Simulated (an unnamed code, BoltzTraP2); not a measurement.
# LuInP2 (invented, CuAu-ordered zincblende type): deformation potentials from strained cells

What does a small strain do to the gap and valleys of LuInP2 (invented, CuAu-ordered zincblende type)? The cell was relaxed beforehand at this level; its volume lies 17.5 % under that of the starting entry.

Main program and level: unnamed code; DFT LDA, scalar-relativistic, plane waves, PAW.

## 1. Set-up

The structure is tetragonal, space group P-4m2 (No. 115). The conventional cell has a = 4.190 Å, b = 4.190 Å, c = 5.985 Å, α = 90.00°, β = 90.00°, γ = 90.00°. In has 4 P at 2.55 Å nearest. Lu has 4 P at 2.60 Å nearest. Nearest to P lie 2 In at 2.55 Å and 2 Lu at 2.60 Å. Farther neighbours are not listed.

## 2. Tight relaxation

The runs that follow take small differences, which need a base closer to rest than an ordinary relaxation gives.

The input, input.yaml:

```yaml
crystal:
  lattice:
    - [4.1896476136, 0.0, 0.0]
    - [0.0, 4.1896476136, 0.0]
    - [0.0, 0.0, 5.9850338735]
  atoms:
    - { symbol: In, position: [0.0, 0.0, 0.0] }
    - { symbol: Lu, position: [0.5, 0.5, 0.5] }
    - { symbol: P, position: [0.0, 0.5, 0.2415133185] }
    - { symbol: P, position: [0.5, 0.0, 0.7584866815] }
kpoints:
  mp_grid: { grid: [6, 6, 6] }
hamiltonian:
  xc: lda
scf:
  occupations: { method: fixed }
output:
  forces: true
  stress: true
  eigenvalues: true
  write_density: true
  write_potential: true
  elf: true
  volumetric_format: npy
relax:
  adjacent_minimum: "off"
  f_tol: 0.001
  max_steps: 60
  cell: { stress_tol: 0.01 }
```

Launch:

```console
dft run input.yaml --threads 2 --pin off --max-ram 5120MiB --backend cpu --events-out ev --progress --plain --runs-dir out
```

Numbers of over 12 decimals in the logs are rounded to 6 here.

The log of the run:

```text
Engine: dft, x86_64-unknown-linux-gnu
Pseudopotentials: kind: paw
Pseudopotential: In, paw, valence charge 13, recommended cutoff 420 eV (normal), In.paw
Pseudopotential: Lu, paw, valence charge 25, recommended cutoff 420 eV (normal), Lu.paw
Pseudopotential: P, paw, valence charge 5, recommended cutoff 420 eV (normal), P.paw
Functional definition: SPW92
  exchange = slater_x
  correlation = pw_c
[...]
F+E_penalty+E_count = -21404.15215568 eV   max|allowed force component| = 5.437e-4 eV/Å   (the final SCF, on the basis selected at the relaxed cell)
  cell:  # Å, volume = 105.0319 Å³
    - [4.189453, 0.0, 0]
    - [0.0, 4.189453, 0.0]
    - [0, 0.0, 5.984210]
  atoms:
    - { symbol: In, position: [0, 0.0, 0] }
    - { symbol: Lu, position: [0.5, 0.5, 0.5] }
    - { symbol: P, position: [0, 0.5, 0.241520] }
    - { symbol: P, position: [0.5, 0.0, 0.758480] }
[key lines of the parts left out:]
SCF converged after 8 iterations
Free energy (F): -21404.152156 eV
Fermi energy:    7.231398 eV
P = ⅓ Tr σ = 0.0047 GPa (0.047 kbar)
```

Wall time 18 s (2 threads of Intel Xeon Platinum 8375C at 2.90GHz (Ice Lake), shared host); peak memory 0.49 GiB; 36 s of CPU time.

Little changed from the start: no atom moved by 0.005 Å and no cell edge by 0.1 %.

This step gave:

```
free energy                         : -21404.1522 eV
pressure                            : 0.004726 GPa
energy per atom                     : -5351.0380 eV
volume per atom                     : 26.26 Å³
VBM k                               : 0, 0, -0.5
CBM k                               : -0.5, -0.5, 0
gap on the ground-state mesh        : 0.7164 eV
direct gap on the ground-state mesh : 1.140 eV
```

## 3. Effective masses

The curvature is taken from levels at small steps around each extremum, in 13 directions and at two step lengths.

The input, input.yaml:

```yaml
crystal:
  lattice:
    - [4.189452678, 0.0, 0.0]
    - [0.0, 4.189452678, 0.0]
    - [0.0, 0.0, 5.9842096365]
  atoms:
    - { symbol: In, position: [0.0, 0.0, 0.0] }
    - { symbol: Lu, position: [0.5, 0.5, 0.5] }
    - { symbol: P, position: [0.0, 0.5, 0.2415200779] }
    - { symbol: P, position: [0.5, 0.0, 0.7584799221] }
kpoints:
  mp_grid: { grid: [6, 6, 6] }
hamiltonian:
  xc: lda
scf:
  occupations: { method: gaussian, width: 0.01 }
  n_extra_bands: 10
output:
  eigenvalues: true
  eigenstates:
    kpoints:
      - [-0.5, -0.5, 0.0]
      - [-0.494665823, -0.5, 0.0]
      - [-0.5, -0.494665823, 0.0]
      - [-0.5, -0.5, 0.007619332]
      - [-0.496228167, -0.496228167, 0.0]
      - [-0.496228167, -0.503771833, 0.0]
      - [-0.496228167, -0.5, 0.005387682]
      - [-0.496228167, -0.5, -0.005387682]
      [... 257 more points cut here ...]
checkpoint:
  read: start.run
  write: ck
  compress: false
  write_wavefunctions: false
  write_every: 100000
```

The log of the run:

```text
[...]
Crystal: 4 atoms, lattice volume = 105.032 Å³
Basis set: ecut = 420 eV, 2007 PW (Γ)
Bands: 34, of which v1, the nominal top of the filled ones, is band 24 counted from 1 (23 counted from 0)
Symmetry: 8 space group operations
[...]
k-points: 40 of 216 (time reversal used)
[...]
--- Band table (eV; the first three rows and the last of 40) ---
  k-point 0: bands = [... 20 lower, 5.9464, 6.2888, 6.6425, 6.6425, 8.0919, 9.1261, 10.2208, 11.1992, ... 6 higher]
  k-point 1: bands = [... 20 lower, 5.8194, 6.0774, 6.8217, 6.8217, 8.3451, 9.2405, 10.4782, 11.2024, ... 6 higher]
  k-point 2: bands = [... 20 lower, 5.6495, 5.6676, 7.1044, 7.1044, 9.0444, 9.5469, 10.7534, 11.2088, ... 6 higher]
  k-point 39: bands = [... 20 lower, 5.1963, 5.6328, 5.6328, 5.9252, 9.5306, 9.5306, 10.6735, 11.3167, ... 6 higher]
[key lines of the parts left out:]
SCF converged after 2 iterations
Free energy (F): -21404.152156 eV
Fermi energy:    7.589642 eV
```

The job ended after 27 s (2 threads; peak memory 0.74 GiB; 55 s of CPU time).

This step gave:

```yaml
gap: 0.7164 eV
least_direct_gap_at_the_extrema: 1.139 eV
```

Principal masses from central differences at 0.008 and 0.03 1/Å; none where several bands meet, where no mass tensor could be fitted or where the gap at the point is too small for a parabola. Band extrema:

```tsv
band	point	k1	k2	k3	valleys in the zone	degeneracy	E - E_VBM (eV)	direct gap there (eV)	m1 (m_e)	m2 (m_e)	m3 (m_e)	DOS mass of one valley (m_e)	conductivity mass (m_e)	non-parabolicity (1/eV)
conduction	M	-0.5	-0.5	0	1	1	0.7164	1.139	0.18	0.547	0.547	0.378	0.326	-
conduction	Γ	0	0	0	1	1	0.8605	1.449	0.154	0.154	0.457	0.221	0.198	-
conduction	(0,0.38,-0.5)	0	0.3812	-0.5	4	1	1.577	2.004	0.195	0.355	0.832	0.386	0.328	-
valence	Z	0	0	-0.5	1	2	0	2.524	-	-	-	-	-	-
valence	M	-0.5	-0.5	0	1	1	-0.4231	1.139	0.62	19.2	19.2	6.1	1.75	-
```

The refined gap is 0.716 eV, within a few meV of the value on the ground-state mesh. Spin–orbit coupling is left out, and with these heavy atoms it can move the edges and change the masses.

## 4. Strained cell: uniform, +0.5 %

Uniform scaling of the cell gives the volume potentials and the stiffness against it.

The cell differs from the one that the last finished run ended in (a 4.189 → 4.210 Å, b 4.189 → 4.210 Å, c 5.984 → 6.014 Å).

The input, input.yaml:

```yaml
crystal:
  lattice:
    - [4.2103999414, 0.0, 0.0]
    - [0.0, 4.2103999414, 0.0]
    - [0.0, 0.0, 6.0141306846]
  atoms:
    - { symbol: In, position: [0.0, 0.0, 0.0] }
    - { symbol: Lu, position: [0.5, 0.5, 0.5] }
    - { symbol: P, position: [0.0, 0.5, 0.2415200779] }
    - { symbol: P, position: [0.5, 0.0, 0.7584799221] }
kpoints:
  mp_grid: { grid: [6, 6, 4] }
hamiltonian:
  xc: lda
scf:
  occupations: { method: gaussian, width: 0.01 }
  n_extra_bands: 8
output:
  forces: true
  stress: true
  eigenvalues: true
  eigenstates: { kpoints: [[0.5, 0.5, 0.0], [0.0, 0.0, 0.0], [0.0, 0.0, 0.5]] }
  write_potential: true
  volumetric_format: npy
relax:
  adjacent_minimum: "off"
  f_tol: 0.002
  max_steps: 30
```

The log of the run:

```text
[...]
k-point 29: bands = [... 20 lower, 5.0302, 5.4811, 5.4811, 5.7681, 9.3580, 9.3580, 10.4823, 11.1159, ... 4 higher]
--- Relaxed structure (3 steps of the walk, 3 accepted, 0 SCFs on fresh bases) ---
  F+E_penalty+E_count = -21404.14721186 eV   max|allowed force component| = 1.510e-5 eV/Å
  atoms:
    - { symbol: In, position: [0, 0.0, 0.0] }
    - { symbol: Lu, position: [0.5, 0.5, 0.5] }
    - { symbol: P, position: [0, 0.5, 0.241772] }
    - { symbol: P, position: [0.5, 0.0, 0.758228] }
[key lines of the parts left out:]
SCF converged after 5 iterations
Free energy (F): -21404.147212 eV
Fermi energy:    7.412448 eV
P = ⅓ Tr σ = -0.9684 GPa (-9.684 kbar)
```

It took 16 s on 2 threads; peak memory 0.47 GiB; 32 s of CPU time.

Hardly anything moved in the relaxation; the energy changed by under 0.2 meV an atom.

From the run's Fermi level; bands 1 to 24 are filled. Levels at the listed points:

```tsv
k1	k2	k3	band 22 (eV)	band 23 (eV)	band 24 (eV)	band 25 (eV)	band 26 (eV)	band 27 (eV)
0.5	0.5	0	-1.809	-1.809	-0.7851	0.3673	1.379	1.379
0	0	0	-1.28	-0.9363	-0.9363	0.4682	1.548	2.595
0	0	0.5	-1.971	-0.3674	-0.3674	2.164	2.23	2.761
```

The pressure is -0.97 GPa.

## 5. Strained cell: uniform, -0.5 %

The opposite sign, so that central differences cancel the even orders.

The cell differs from the one that the last finished run ended in (a 4.210 → 4.169 Å, b 4.210 → 4.169 Å, c 6.014 → 5.954 Å).

Edit input.yaml of step 4 so:

```diff
@@ -2,5 +2,5 @@
   lattice:
-    - [4.2103999414, 0.0, 0.0]
-    - [0.0, 4.2103999414, 0.0]
-    - [0.0, 0.0, 6.0141306846]
+    - [4.1685054147, 0.0, 0.0]
+    - [0.0, 4.1685054147, 0.0]
+    - [0.0, 0.0, 5.9542885883]
   atoms:
```

The log of the run:

```text
[...]
Crystal: 4 atoms, lattice volume = 103.464 Å³
Basis set: ecut = 420 eV, 1979 PW (Γ)
Bands: 32, of which v1, the nominal top of the filled ones, is band 24 counted from 1 (23 counted from 0)
Symmetry: 8 space group operations
[...]
k-points: 30 of 144 (time reversal used)
[...]
k-point 29: bands = [... 20 lower, 5.3659, 5.7879, 5.7879, 6.0856, 9.7064, 9.7064, 10.8681, 11.5208, ... 4 higher]
--- Relaxed structure (3 steps of the walk, 3 accepted, 0 SCFs on fresh bases) ---
  F+E_penalty+E_count = -21404.14698315 eV   max|allowed force component| = 1.415e-5 eV/Å
  atoms:
    - { symbol: In, position: [0, 0.0, 0.0] }
    - { symbol: Lu, position: [0.5, 0.5, 0.5] }
    - { symbol: P, position: [0, 0.5, 0.241270] }
    - { symbol: P, position: [0.5, 0.0, 0.758730] }
[key lines of the parts left out:]
SCF converged after 5 iterations
Free energy (F): -21404.146983 eV
Fermi energy:    7.770271 eV
P = ⅓ Tr σ = 1.0458 GPa (10.458 kbar)
```

The job ended after 16 s (2 threads; peak memory 0.46 GiB).

Hardly anything moved in the relaxation; the energy changed by under 0.2 meV an atom.

From the run's Fermi level; bands 1 to 24 are filled. Levels at the listed points:

```tsv
k1	k2	k3	band 22 (eV)	band 23 (eV)	band 24 (eV)	band 25 (eV)	band 26 (eV)	band 27 (eV)
0.5	0.5	0	-1.868	-1.868	-0.7771	0.3482	1.365	1.365
0	0	0	-1.323	-0.958	-0.958	0.5356	1.525	2.668
0	0	0.5	-2.041	-0.3483	-0.3483	2.167	2.37	2.792
```

The pressure is 1.05 GPa.

## 6. Strained cell: along x, +0.5 %

A stretch along x gives the potentials and stresses for that axis.

The cell differs from the one that the last finished run ended in (a 4.169 → 4.210 Å, b 4.169 → 4.189 Å, c 5.954 → 5.984 Å).

Edit input.yaml of step 5 so:

```diff
@@ -2,5 +2,5 @@
   lattice:
-    - [4.1685054147, 0.0, 0.0]
-    - [0.0, 4.1685054147, 0.0]
-    - [0.0, 0.0, 5.9542885883]
+    - [4.2103999414, 0.0, 0.0]
+    - [0.0, 4.189452678, 0.0]
+    - [0.0, 0.0, 5.9842096365]
   atoms:
```

The log of the run:

```text
[...]
Crystal: 4 atoms, lattice volume = 105.557 Å³
Basis set: ecut = 420 eV, 2039 PW (Γ)
Bands: 32, of which v1, the nominal top of the filled ones, is band 24 counted from 1 (23 counted from 0)
Symmetry: 4 space group operations
[...]
k-points: 48 of 144 (time reversal used)
[...]
k-point 47: bands = [... 20 lower, 5.1416, 5.5794, 5.5863, 5.8703, 9.4710, 9.4878, 10.6252, 11.2382, ... 4 higher]
--- Relaxed structure (5 steps of the walk, 5 accepted, 0 SCFs on fresh bases) ---
  F+E_penalty+E_count = -21404.15125267 eV   max|allowed force component| = 5.195e-4 eV/Å
  atoms:
    - { symbol: In, position: [0.0, 0.0, -0.000349356] }
    - { symbol: Lu, position: [0.5, 0.5, 0.499452] }
    - { symbol: P, position: [0.0, 0.5, 0.242079] }
    - { symbol: P, position: [0.5, 0.0, 0.758818] }
[key lines of the parts left out:]
SCF converged after 4 iterations
Free energy (F): -21404.151253 eV
Fermi energy:    7.539397 eV
P = ⅓ Tr σ = -0.3223 GPa (-3.223 kbar)
```

Elapsed: 31 s, on 2 threads; peak memory 0.5 GiB.

No atom moved by 0.005 Å in the relaxation.

From the run's Fermi level; bands 1 to 24 are filled. Levels at the listed points:

```tsv
k1	k2	k3	band 22 (eV)	band 23 (eV)	band 24 (eV)	band 25 (eV)	band 26 (eV)	band 27 (eV)
0.5	0.5	0	-1.835	-1.831	-0.7905	0.3605	1.359	1.367
0	0	0	-1.298	-0.9696	-0.9402	0.4792	1.527	2.606
0	0	0.5	-1.988	-0.3912	-0.3605	2.149	2.269	2.765
```

## 7. Strained cell: along x, -0.5 %

The opposite sign, so that central differences cancel the even orders.

The cell differs from the one that the last finished run ended in (a 4.210 → 4.169 Å).

Edit input.yaml of step 6 so:

```diff
@@ -2,3 +2,3 @@
   lattice:
-    - [4.2103999414, 0.0, 0.0]
+    - [4.1685054147, 0.0, 0.0]
     - [0.0, 4.189452678, 0.0]
```

The log of the run:

```text
[...]
Crystal: 4 atoms, lattice volume = 104.507 Å³
Basis set: ecut = 420 eV, 1997 PW (Γ)
Bands: 32, of which v1, the nominal top of the filled ones, is band 24 counted from 1 (23 counted from 0)
Symmetry: 4 space group operations
[...]
k-points: 48 of 144 (time reversal used)
[...]
--- Relaxed structure (5 steps of the walk, 5 accepted, 0 SCFs on fresh bases) ---
  F+E_penalty+E_count = -21404.15121055 eV   max|allowed force component| = 1.303e-4 eV/Å
  atoms:
    - { symbol: In, position: [0, 0.0, 0.000367583] }
    - { symbol: Lu, position: [0.5, 0.5, 0.500546] }
    - { symbol: P, position: [-1.39233148675227e-19, 0.5, 0.240938] }
    - { symbol: P, position: [0.5, 0.0, 0.758149] }
[key lines of the parts left out:]
SCF converged after 4 iterations
Free energy (F): -21404.151211 eV
Fermi energy:    7.656291 eV
P = ⅓ Tr σ = 0.3380 GPa (3.380 kbar)
```

It took 31 s on 2 threads; peak memory 0.5 GiB.

Hardly anything moved in the relaxation; the energy changed by under 0.2 meV an atom.

From the run's Fermi level; bands 1 to 24 are filled. Levels at the listed points:

```tsv
k1	k2	k3	band 22 (eV)	band 23 (eV)	band 24 (eV)	band 25 (eV)	band 26 (eV)	band 27 (eV)
0.5	0.5	0	-1.862	-1.858	-0.7881	0.34	1.361	1.37
0	0	0	-1.319	-0.97	-0.9394	0.5083	1.531	2.64
0	0	0.5	-1.996	-0.3718	-0.34	2.159	2.319	2.772
```

[end of part 1 of 2]

[Launcher and loader lines and one remark on files are left out of these logs.]

[Logs are printed without paths, hosts, clocks, repeated set-up lines and the standing remarks that a program may print on its own settings, such as how far it seeks lower states.]

[Hosts, paths, dates, database ids (printed as entryN), source tags and the programs' standing remarks are cut or masked in the printed files.]
